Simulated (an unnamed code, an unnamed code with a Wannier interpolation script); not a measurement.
# G0W0 band structure of AlN (P6_3mc)

Wanted: quasiparticle gap and band widths of AlN (P6_3mc) over the whole zone.

Calculated with the unnamed code; LDA, Wannier functions and G0W0, plane waves, PAW.

The database entry behind the starting cell differs from later determinations by our own check (inner coordinate u about 0.002 short), so it need not match the best structure at ambient conditions.

## (1) The structure

Symmetry: P6_3mc, No. 186, hexagonal system. Conventional cell: a = 3.113 Å, b = 3.113 Å, c = 4.981 Å, α = 90.00°, β = 90.00°, γ = 120.00°. Al has 4 N at 1.89 Å nearest. N has 4 Al at 1.89 Å nearest. Farther neighbours and most contacts between anions are not listed.

The cell and positions come from the Crystallography Open Database and are kept as given unless a step says otherwise.

## (2) LDA bands

Levels along a band path, at the cheap level, show where the edges lie and whether the meshes to come will hold them.

This step: DFT, LDA, plane waves, PAW; PAW set soft_1.

Contents of input.yaml:

```yaml
crystal:
  lattice:
    - [3.113, 0.0, 0.0]
    - [-1.5565, 2.69593708, 0.0]
    - [0.0, 0.0, 4.981]
  atoms:
    - { symbol: Al, position: [0.33333333, 0.66666667, 0.0] }
    - { symbol: Al, position: [0.66666667, 0.33333333, 0.5] }
    - { symbol: "N", position: [0.33333333, 0.66666667, 0.38] }
    - { symbol: "N", position: [0.66666667, 0.33333333, 0.88] }
kpoints:
  mp_grid: { grid: [9, 9, 4] }
  band_path:
    path:
      - [[0.0, 0.0, 0.0], [0.5, 0.0, 0.0], [0.33333333, 0.33333333, 0.0], [0.0, 0.0, 0.0], [0.0, 0.0, 0.5], [0.5, 0.0, 0.5], [0.33333333, 0.33333333, 0.5], [0.0, 0.0, 0.5]]
      - [[0.5, 0.0, 0.5], [0.5, 0.0, 0.0]]
      - [[0.33333333, 0.33333333, 0.5], [0.33333333, 0.33333333, 0.0]]
    npoints: 10
hamiltonian:
  xc: lda
  pseudopotentials: { kind: paw, paw: { folder: soft_1 }, xc_functional: pbe }
scf:
  occupations: { method: fermi_dirac, width: 0.02 }
  n_extra_bands: 30
output:
  eigenvalues: true
  fatbands: true
  write_density: true
  write_potential: true
  elf: true
  volumetric_format: npy
```

Run with:

```console
> dft run input.yaml --threads 3 --pin off --max-ram 92160MiB --backend cuda --events-out ev --progress --plain --runs-dir out --devices 1 --max-vram 13GiB
```

Numbers of over 12 decimals in the logs are rounded to 6 here.

The log of the run:

```text
scf.n_extra_bands = 30 over 8 filled bands (N_el = 16.0): the run solves 38 bands
GPUs: using 1 of 1 available (devices: 1).
Engine: dft, x86_64-unknown-linux-gnu
Pseudopotentials: kind: paw
Pseudopotential: Al, paw, valence charge 3, recommended cutoff 420 eV (normal), soft_1/Al.paw
Pseudopotential: N, paw, valence charge 5, recommended cutoff 420 eV (normal), soft_1/N.paw
Functional definition: SPW92
  exchange = slater_x
  correlation = pw_c
device memory: the entry about to start is reckoned to put 1.9 GiB on a device that reports 57.6 GiB free (of which the cap on the GPU budget leaves the run 13.0 GiB)
GPU FFT provider: cuFFT
GPU libraries: cuBLAS 13.8.2, cuFFT 12.4.0, cuSOLVER 12.3.4
Crystal: 4 atoms, lattice volume = 41.803 Å³
Basis set: ecut = 420 eV, 809 PW (Γ)
Bands: 38, of which v1, the nominal top of the filled ones, is band 8 counted from 1 (7 counted from 0)
Symmetry: 12 space group operations
Space group: P63mc (ITA 186), of the structure as read, at distance tolerance 3.5e-5 Å
k-points: 36 of 324 (time reversal used)
Non-local potential: Al, projectors of the file, l = 0: 2, l = 1: 2, l = 2: 1
Non-local potential: N, projectors of the file, l = 0: 2, l = 1: 2, l = 2: 1
PAW form: soft (Blöchl's): semilocal exchange-correlation on the pseudo side does not see the compensation charge
PAW frozen core: Al, regenerated for the run's functional, and the local potential with it (the file was generated under x = pbe(κ = 0.804, μ = 0.219515), c = pbe(β = 0.066725))
PAW frozen core: N, regenerated for the run's functional, and the local potential with it (the file was generated under x = pbe(κ = 0.804, μ = 0.219515), c = pbe(β = 0.066725))
PAW one-centre angular grid: Al, 110 points (default); XC on 64 Gauss nodes
PAW one-centre angular grid: N, 110 points (default); XC on 64 Gauss nodes
Initial density: superposition of atomic densities (chi_scale 0.1, normalization cell, long waves kept (reshape's long-wave potential 0.00 eV rms))
Initial wavefunctions: pseudopotential atomic-orbital guess
GPU buffer pool allocated for 20736 grid points (all kernels)
GPU transforms: local potential and band sums: pruned to the plane-wave sphere, on 24×24×36
Functional: x = slater, c = lda
SCF iter   1: F=—  HF=-1782.649585 eV  |F-HF|=—  |Δ(HF+E_count)|=         —  Δρ=1.33e-1  dr2=9.09e0  ethr=3.10e-3  ⟨swp⟩=4.8  Hψ=6115  notcnv=0  defer=344
preconditioner: auto → none  [insulator: Δε(μ)=5.617 eV  Ē_g=29.081 eV  σ=0.020 eV  W_gap=1.00  n_scr=2 (ndim 8)  ℏωp=23.0 eV  f_vac=0.000  D(μ)=0.00/eV (n_scr^D=0)  ε∞_Penn≈1.6]
SCF iter   2: F=—  HF=-1780.184643 eV  |F-HF|=—  |Δ(HF+E_count)|=    2.46e0  Δρ=5.31e-2  dr2=1.50e0  ethr=3.10e-3  ⟨swp⟩=3.0  Hψ=2198  notcnv=0  defer=826
SCF iter   3: F=—  HF=-1779.698791 eV  |F-HF|=—  |Δ(HF+E_count)|=   4.86e-1  Δρ=4.41e-3  dr2=4.99e-3  ethr=3.10e-3  ⟨swp⟩=2.0  Hψ=1095  notcnv=0  defer=826
SCF iter   4: F=—  HF=-1779.697218 eV  |F-HF|=—  |Δ(HF+E_count)|=   1.57e-3  Δρ=2.77e-4  dr2=1.93e-5  ethr=3.12e-5  ⟨swp⟩=2.1  Hψ=1794  notcnv=0  defer=826
SCF iter   5: F=—  HF=-1779.697228 eV  |F-HF|=—  |Δ(HF+E_count)|=   9.73e-6  Δρ=4.20e-5  dr2=7.03e-7  ethr=1.20e-7  ⟨swp⟩=2.2  Hψ=832  notcnv=0  defer=826
SCF iter   6: F=-1779.697228 eV  HF=-1779.697228 eV  |F-HF|=1.59e-9  |Δ(HF+E_count)|=   1.00e-7  Δρ=2.57e-6  dr2=2.06e-9  ethr=6.25e-10  ⟨swp⟩=8.8  Hψ=8531  notcnv=0
SCF 1 converged in 6 iterations: F = -1779.697228 eV  dr2 = 2.06e-9
[...]
device memory: the entry about to start is reckoned to put 2.4 GiB on a device that reports 55.3 GiB free (of which the cap on the GPU budget leaves the run 13.0 GiB)
NSCF: frozen V_eff on 93 k-points, pencils in batches of 32, up to order 168
SCF converged after 6 iterations
Free energy (F): -1779.697228 eV
Harris-Foulkes:  -1779.697228 eV  (|F-HF|=1.59e-9)
Internal energy: -1779.697228 eV  (E = F + TS)
E sigma→0 (E₀):  -1779.697228 eV
Fermi energy:    8.934925 eV
--- Per-component energies (eV) ---
  E_band       = 26.151845
  E_kinetic    = 311.961240
  E_local      = -422.115468  (includes V_loc(G=0)·N_el)
  E_nonlocal   = 92.980180
  E_hartree    = 153.610329
  E_xc         = -195.770558
  E_vxc        = -213.080461  (∫ρ·V_xc dr)
  E_paw        = -1128.972897  (= ΣΔE_a)
  E_vpaw       = -50.815304  (= ΣTr[D̂ρ^β])
  E_aug_tail   = 0.001695  (compensation charges beyond the density's cutoff)
  E_ewald      = -591.663271
  E_core_change = 0.271521  (= ΣΔE_core)
  E_smearing   = -0.000000  (= −TS)
  E_closure    = -0.000000  (closes the sum)
  Σ components = -1779.697228   (vs F -1779.697228, Δ=0.00e0)
--- Band table (eV; the first three rows and the last of 36) ---
  k-point 0: bands = [... 4 lower, 5.9823, 6.6362, 6.6362, 6.8145, 11.0521, 13.3701, 17.2929, 17.7869, ... 26 higher]
  k-point 1: bands = [... 4 lower, 6.0732, 6.0732, 6.5355, 6.5355, 11.9826, 13.5021, 16.9571, 17.7586, ... 26 higher]
  k-point 2: bands = [... 4 lower, 6.2994, 6.2994, 6.2994, 6.2994, 13.2353, 13.2353, 16.9890, 16.9890, ... 26 higher]
  k-point 35: bands = [... 4 lower, 2.9565, 2.9565, 6.0300, 6.0300, 14.1195, 14.1195, 14.5603, 14.5603, ... 26 higher]
```

Elapsed: 11 s, on 1 × NVIDIA H100 80GB HBM3 (shared by 6 runs) with 3 threads of AMD EPYC 7R13 (Zen 3), shared host; peak memory 0.89 GiB.

Numbers from this step:

```yaml
filled_bands: 8
gap: 4.238 eV
valence_top_at: Γ
conduction_bottom_at: Γ
least_direct_gap: 4.238 eV
```

The gap is direct, at Γ.

Electronic bands along the path, in eV, zero at the top of the highest nominally filled band; v1 is the highest filled band, c1 the lowest empty one:

| point | v4 | v3 | v2 | v1 | c1 | c2 | c3 | c4 |
| --- | --- | --- | --- | --- | --- | --- | --- | --- |
| Γ | -0.83 | -0.18 | -0.18 | 0.00 | 4.24 | 6.56 | 10.48 | 10.97 |
| halfway | -2.43 | -1.55 | -0.44 | -0.38 | 6.16 | 7.49 | 7.96 | 9.89 |
| M | -3.35 | -2.07 | -1.79 | -0.66 | 5.68 | 5.70 | 8.10 | 10.16 |
| halfway | -3.10 | -3.00 | -1.88 | -1.50 | 5.40 | 7.02 | 8.78 | 9.94 |
| K | -3.78 | -2.43 | -2.39 | -2.39 | 4.92 | 8.24 | 9.56 | 9.56 |
| halfway | -3.35 | -1.67 | -0.87 | -0.59 | 6.80 | 7.33 | 8.43 | 8.99 |
| Γ | -0.83 | -0.18 | -0.18 | 0.00 | 4.24 | 6.56 | 10.48 | 10.97 |
| halfway | -0.74 | -0.74 | -0.28 | -0.28 | 5.17 | 6.69 | 10.14 | 10.94 |
| A | -0.52 | -0.52 | -0.52 | -0.52 | 6.42 | 6.42 | 10.17 | 10.17 |
| halfway | -1.59 | -1.59 | -1.01 | -1.01 | 6.45 | 6.45 | 9.37 | 9.37 |
| L | -1.44 | -1.44 | -1.36 | -1.36 | 5.22 | 5.22 | 9.12 | 9.12 |
| halfway | -2.74 | -2.74 | -0.92 | -0.92 | 6.07 | 6.07 | 9.08 | 9.08 |
| H | -3.86 | -3.86 | -0.78 | -0.78 | 7.30 | 7.30 | 7.75 | 7.75 |
| halfway | -1.82 | -1.82 | -1.21 | -1.21 | 6.64 | 6.64 | 9.35 | 9.35 |
| A | -0.52 | -0.52 | -0.52 | -0.52 | 6.42 | 6.42 | 10.17 | 10.17 |
| jump to L | -1.44 | -1.44 | -1.36 | -1.36 | 5.22 | 5.22 | 9.12 | 9.12 |
| halfway | -2.57 | -1.90 | -1.20 | -0.91 | 4.98 | 5.78 | 9.21 | 9.33 |
| M | -3.35 | -2.07 | -1.79 | -0.66 | 5.68 | 5.70 | 8.10 | 10.16 |
| jump to H | -3.86 | -3.86 | -0.78 | -0.78 | 7.30 | 7.30 | 7.75 | 7.75 |
| halfway | -4.45 | -2.93 | -1.47 | -1.47 | 5.77 | 8.10 | 8.57 | 8.57 |
| K | -3.78 | -2.43 | -2.39 | -2.39 | 4.92 | 8.24 | 9.56 | 9.56 |

Electrostatic potential energy in the ac plane at fractional y = 0.333, with atoms of Al and N within 0.2 Å of it. With pseudopotentials it is smooth inside the atoms' cores, unlike the true potential.

Ten even steps from '_' (-33 eV) to '@' (11 eV):
```
%%########%%%%%%++::____..==##%%
%%%%######%%%%##--________::**%%
@@%%%%%%%%%%@@**::________..++%%
@@@@@@@@@@@@@@##--________::**@@
@@@@@@@@@@@@@@%%++::____..==%%@@
@@@@@@@@@@@@@@@@%%**====++##@@@@
@@@@@@@@@@@@@@@@@@%%####%%%%@@@@
@@@@@@@@@@@@@@%%%%##****####%%@@
@@@@@@@@@@@@%%##**++++++++**##%%
%%@@@@@@@@@@%%**++**####**++++##
%%@@@@@@@@%%##++**%%@@@@%%**++**
%%@@@@@@@@%%**++**@@@@@@@@##++**
%%@@@@@@@@%%**++**@@@@@@@@##++**
%%@@@@@@@@%%##++**%%@@@@%%**++**
%%@@@@@@@@@@%%**++****##**++**##
@@@@@@@@@@@@%%##**++++++++**##%%
@@@@@@@@@@@@@@%%%%##****####%%@@
@@@@@@@@@@@@@@@@@@%%%%%%%%%%@@@@
@@@@@@@@@@@@@@@@@@@@@@@@@@@@@@@@
@@@@@@@@@@@@@@@@@@@@@@@@@@@@@@@@
@@@@@@@@@@@@@@@@@@@@@@@@@@@@@@@@
@@%%%%%%%%%%@@@@@@@@@@@@@@@@@@@@
%%%%######%%%%@@@@@@@@@@@@@@@@@@
%%##****####%%@@@@@@%%%%@@@@@@%%
%%##****####%%%%%%**====++##@@%%
```
Columns run along a (3.1 Å; values clipped at the 3rd and 97th percentile), rows up along c (5.0 Å). Atoms in or near the plane, at fractional coordinates: Al at (0.67, 0.50), N at (0.67, 0.88).

ELF in the ac plane at fractional y = 0.333, with atoms of Al and N within 0.2 Å of it. It is the smooth field of the valence electrons, not physical close to the nuclei.

Ten even steps from '_' (0.00) to '@' (0.87):
```
%%++::..==##@@@@@@%%##**%%@@@@@@
%%++::::==##@@@@@@**--::++%%@@@@
%%++::::==##@@@@%%++..__--##@@@@
##==::..--**%%@@%%**--::++%%@@%%
**--....::++##%%@@%%####%%@@@@%%
++::......==**%%@@@@@@@@@@@@%%##
--..____..::++##%%@@@@@@@@@@%%**
::..____....--++%%@@@@@@@@%%**==
............::--++**######++--::
::::::::::::::..................
--==========--..______________::
************++::____..::____..==
##%%####%%####==..__..::____--**
%%%%%%%%%%%%##++::__________==##
%%%%%%%%%%%%##**--________::++##
##%%%%%%%%####++--..______::++##
**##########**++--::......::==**
++**********++--::........::--==
==++++**++==--::....______....::
::--======--::....__________....
..::::--::::....................
..............::::----------::::
::........::--++++**********++==
++::....::==**##%%%%%%%%%%%%%%##
##==....--**%%@@@@@@%%%%@@@@@@%%
```
Columns run along a (3.1 Å), rows up along c (5.0 Å). Atoms in or near the plane, at fractional coordinates: Al at (0.67, 0.50), N at (0.67, 0.88).

## (3) Wannier functions (Al:3s Al:3p N:2p) on 9×9×4

Localised functions give a small Hamiltonian that interpolates between mesh points at no cost.

This step: maximally localised Wannier functions, LDA, plane waves, PAW; PAW set soft_1.

input.yaml, the sections that differ from step 2:

```yaml
kpoints:
  mp_grid: { grid: [9, 9, 4] }
scf:
  occupations: { method: fixed }
  n_extra_bands: 30
output:
  wannier:
    kmesh: [9, 9, 4]
    projections:
      - { species: Al, l: s, shell: 3 }
      - { species: Al, l: p, shell: 3 }
      - { species: "N", l: p, shell: 2 }
    minimise: true
    write_hr: true
    seedname: w
    conv_tol: 1.0e-06
    max_iter: 20000
    stability_check: false
    disentanglement:
      window: [0.65, 23.6]
      frozen_window: [0.65, 14.05]
      conv_tol: 1.0e-08
# crystal, hamiltonian: as in step 2
```

The log of the run:

```text
[...]
GPUs: using 1 of 1 available (devices: 1).
[...]
GPU FFT provider: cuFFT
GPU libraries: cuBLAS 13.8.2, cuFFT 12.4.0, cuSOLVER 12.3.4
Crystal: 4 atoms, lattice volume = 41.803 Å³
Basis set: ecut = 420 eV, 809 PW (Γ)
Bands: 38, of which v1, the nominal top of the filled ones, is band 8 counted from 1 (7 counted from 0)
Symmetry: 12 space group operations
[...]
k-points: 36 of 324 (time reversal used)
[...]
GPU buffer pool allocated for 20736 grid points (all kernels)
[...]
SCF iter   1: F=—  HF=-1782.649581 eV  |F-HF|=—  |Δ(HF+E_count)|=         —  Δρ=1.33e-1  dr2=9.09e0  ethr=3.10e-3  ⟨swp⟩=4.1  Hψ=4966  notcnv=0  defer=847
[...]
SCF iter   6: F=-1779.697228 eV  HF=-1779.697228 eV  |F-HF|=3.27e-8  |Δ(HF+E_count)|=   7.14e-6  Δρ=1.96e-5  dr2=7.94e-8  ethr=6.25e-10  ⟨swp⟩=8.5  Hψ=9957  notcnv=0
SCF 1 converged in 6 iterations: F = -1779.697228 eV  dr2 = 7.94e-8
[...]
NSCF: frozen V_eff on 36 k-points
the band table was solved once the SCF had ended and its energy, with any forces and stress, was formed, with the checks that follow a solve (5019 applications of the Hamiltonian). They found nothing against the state; the energy, forces and stress were not computed again (output.eigenvalues in the input reference)
[...]
NSCF: frozen V_eff on 40 k-points, pencils in batches of 32, up to order 152
the Wannier pass solved 40 of the 324 points of its mesh, and has the states at the others by symmetry: states obtained by the crystal's operations at points that were solved too leave a residual of 1.88e-13 eV (read by the count's bands and the next), within 6.67e-6 eV
SCF converged after 6 iterations
Free energy (F): -1779.697228 eV
[...]
Internal energy: -1779.697228 eV  (E = F + TS)
E sigma→0 (E₀):  -1779.697228 eV
Fermi energy:    6.814649 eV
[...]
--- Band table (eV; the first three rows and the last of 36) ---
  k-point 0: bands = [... 4 lower, 5.9824, 6.6364, 6.6364, 6.8146, 11.0521, 13.3701, 17.2930, 17.7869, ... 26 higher]
  k-point 1: bands = [... 4 lower, 6.0734, 6.0734, 6.5356, 6.5356, 11.9827, 13.5021, 16.9571, 17.7585, ... 26 higher]
  k-point 2: bands = [... 4 lower, 6.2995, 6.2995, 6.2995, 6.2995, 13.2354, 13.2354, 16.9890, 16.9890, ... 26 higher]
  k-point 35: bands = [... 4 lower, 2.9566, 2.9566, 6.0301, 6.0301, 14.1195, 14.1195, 14.5603, 14.5603, ... 26 higher]
Wannier search: line search 1 of at most 20000: gauge-dependent spread (as the search counts it) 8.6117060 Å², largest recent change 2.0e0 Å² against conv_tol 1.0e-6 Å², 0 stops escaped
```

The job ended after 13 s (1 × NVIDIA H100 80GB HBM3 (shared by 6 runs) with 3 threads; peak memory 0.97 GiB; 15 s of CPU time).

This step gave:

```
gauge-invariant spread     : 19.09 Å²
diagonal spread            : 0.1658 Å²
off-diagonal spread        : 3.995 Å²
total spread               : 23.25 Å²
least projectability       : 0.2013
localisation steps         : 57
disentanglement steps      : 156
r.m.s. interpolation error : 0.003068 eV
r.m.s. error near the gap  : 0.003894 eV
```

Near the gap the model misses directly solved bands by 3.9 meV r.m.s. and by 39 meV at most in the window tested. This tests the starting bands, not the corrections carried with them.

Wannier functions, by row:

| function | x (Å) | y (Å) | z (Å) | spread (Å²) | nearest atom | distance (Å) |
| --- | --- | --- | --- | --- | --- | --- |
| 1 | 0 | 2.267 | 0.382 | 2.209 | Al1 | 0.605 |
| 2 | 1.556 | 0.429 | 2.872 | 2.209 | Al2 | 0.605 |
| 3 | 0 | 1.803 | -1.02 | 1.927 | Al1 | 1.02 |
| 4 | 0 | 2.204 | 0.29 | 2.868 | Al1 | 0.5 |
| 5 | 0 | 0.912 | 0.334 | 1.959 | Al1 | 0.947 |
| 6 | 1.556 | 0.893 | 1.471 | 1.927 | Al2 | 1.02 |
| 7 | 1.556 | 0.492 | 2.781 | 2.868 | Al2 | 0.5 |
| 8 | 1.556 | 1.784 | 2.825 | 1.959 | Al2 | 0.947 |
| 9 | 0 | 1.798 | 1.875 | 0.885 | N3 | 0.018 |
| 10 | 0 | 1.779 | 1.908 | 0.892 | N3 | 0.024 |
| 11 | 0 | 1.811 | 1.907 | 0.884 | N3 | 0.02 |
| 12 | 1.556 | 0.898 | 4.365 | 0.885 | N4 | 0.018 |
| 13 | 1.556 | 0.917 | 4.399 | 0.892 | N4 | 0.024 |
| 14 | 1.556 | 0.885 | 4.397 | 0.884 | N4 | 0.02 |

Frozen up to 7.24 eV; above it the model need not follow the bands. Electronic bands along the path, in eV, zero at the valence-band top:

| point | band 5 | band 6 | band 7 | band 8 | band 9 | band 10 | band 11 | band 12 |
| --- | --- | --- | --- | --- | --- | --- | --- | --- |
| Γ | -0.83 | -0.18 | -0.18 | 0.00 | 4.24 | 6.56 | 10.48 | 11.09 |
| halfway | -2.43 | -1.55 | -0.44 | -0.38 | 6.16 | 7.56 | 8.02 | 9.92 |
| M | -3.35 | -2.07 | -1.79 | -0.66 | 5.68 | 5.71 | 8.73 | 10.16 |
| halfway | -3.10 | -3.00 | -1.88 | -1.50 | 5.40 | 7.02 | 9.04 | 9.94 |
| K | -3.78 | -2.43 | -2.39 | -2.39 | 4.92 | 8.24 | 9.56 | 9.56 |
| halfway | -3.35 | -1.67 | -0.87 | -0.59 | 6.80 | 7.38 | 8.81 | 8.99 |
| Γ | -0.83 | -0.18 | -0.18 | 0.00 | 4.24 | 6.56 | 10.48 | 11.09 |
| halfway | -0.74 | -0.74 | -0.28 | -0.28 | 5.17 | 6.69 | 10.14 | 11.04 |
| A | -0.52 | -0.52 | -0.52 | -0.52 | 6.42 | 6.42 | 10.17 | 10.17 |
| halfway | -1.59 | -1.59 | -1.01 | -1.01 | 6.45 | 6.45 | 9.46 | 9.46 |
| L | -1.44 | -1.44 | -1.36 | -1.36 | 5.21 | 5.21 | 9.91 | 9.91 |
| halfway | -2.74 | -2.74 | -0.92 | -0.92 | 6.07 | 6.07 | 9.26 | 9.26 |
| H | -3.86 | -3.86 | -0.78 | -0.78 | 7.31 | 7.31 | 7.75 | 7.75 |
| halfway | -1.82 | -1.82 | -1.21 | -1.21 | 6.64 | 6.64 | 9.39 | 9.39 |
| A | -0.52 | -0.52 | -0.52 | -0.52 | 6.42 | 6.42 | 10.17 | 10.17 |
| jump to L | -1.44 | -1.44 | -1.36 | -1.36 | 5.21 | 5.21 | 9.91 | 9.91 |
| halfway | -2.57 | -1.90 | -1.20 | -0.91 | 4.97 | 5.78 | 9.19 | 10.07 |
| M | -3.35 | -2.07 | -1.79 | -0.66 | 5.68 | 5.71 | 8.73 | 10.16 |
| jump to H | -3.86 | -3.86 | -0.78 | -0.78 | 7.31 | 7.31 | 7.75 | 7.75 |
| halfway | -4.45 | -2.93 | -1.47 | -1.47 | 5.77 | 8.15 | 8.57 | 8.57 |
| K | -3.78 | -2.43 | -2.39 | -2.39 | 4.92 | 8.24 | 9.56 | 9.56 |

The same for Kohn-Sham, solved directly:

| point | band 5 | band 6 | band 7 | band 8 | band 9 | band 10 | band 11 | band 12 |
| --- | --- | --- | --- | --- | --- | --- | --- | --- |
| Γ | -0.83 | -0.18 | -0.18 | 0.00 | 4.24 | 6.56 | 10.48 | 10.97 |
| M | -3.35 | -2.07 | -1.79 | -0.66 | 5.68 | 5.70 | 8.10 | 10.16 |
| K | -3.78 | -2.43 | -2.39 | -2.39 | 4.92 | 8.24 | 9.56 | 9.56 |
| Γ | -0.83 | -0.18 | -0.18 | 0.00 | 4.24 | 6.56 | 10.48 | 10.97 |
| A | -0.52 | -0.52 | -0.52 | -0.52 | 6.42 | 6.42 | 10.17 | 10.17 |
| L | -1.44 | -1.44 | -1.36 | -1.36 | 5.22 | 5.22 | 9.12 | 9.12 |
| H | -3.86 | -3.86 | -0.78 | -0.78 | 7.30 | 7.30 | 7.75 | 7.75 |
| A | -0.52 | -0.52 | -0.52 | -0.52 | 6.42 | 6.42 | 10.17 | 10.17 |
| L | -1.44 | -1.44 | -1.36 | -1.36 | 5.22 | 5.22 | 9.12 | 9.12 |
| M | -3.35 | -2.07 | -1.79 | -0.66 | 5.68 | 5.70 | 8.10 | 10.16 |
| H | -3.86 | -3.86 | -0.78 | -0.78 | 7.30 | 7.30 | 7.75 | 7.75 |
| K | -3.78 | -2.43 | -2.39 | -2.39 | 4.92 | 8.24 | 9.56 | 9.56 |

(Part 1 of 2 ends here.)

[Paths, hosts, dates, memory and timing lines, banners, echoed tables and standing remarks are left out of the program output.]

[Logs are printed without paths, hosts, clocks, repeated set-up lines and the standing remarks that a program may print on its own settings, such as how far it seeks lower states.]

[Runs of the session that timed out or met a known fault of the program may be left out.]

[Hosts, paths, dates, database ids (printed as entryN), source tags and the programs' standing remarks are cut or masked in the printed files.]
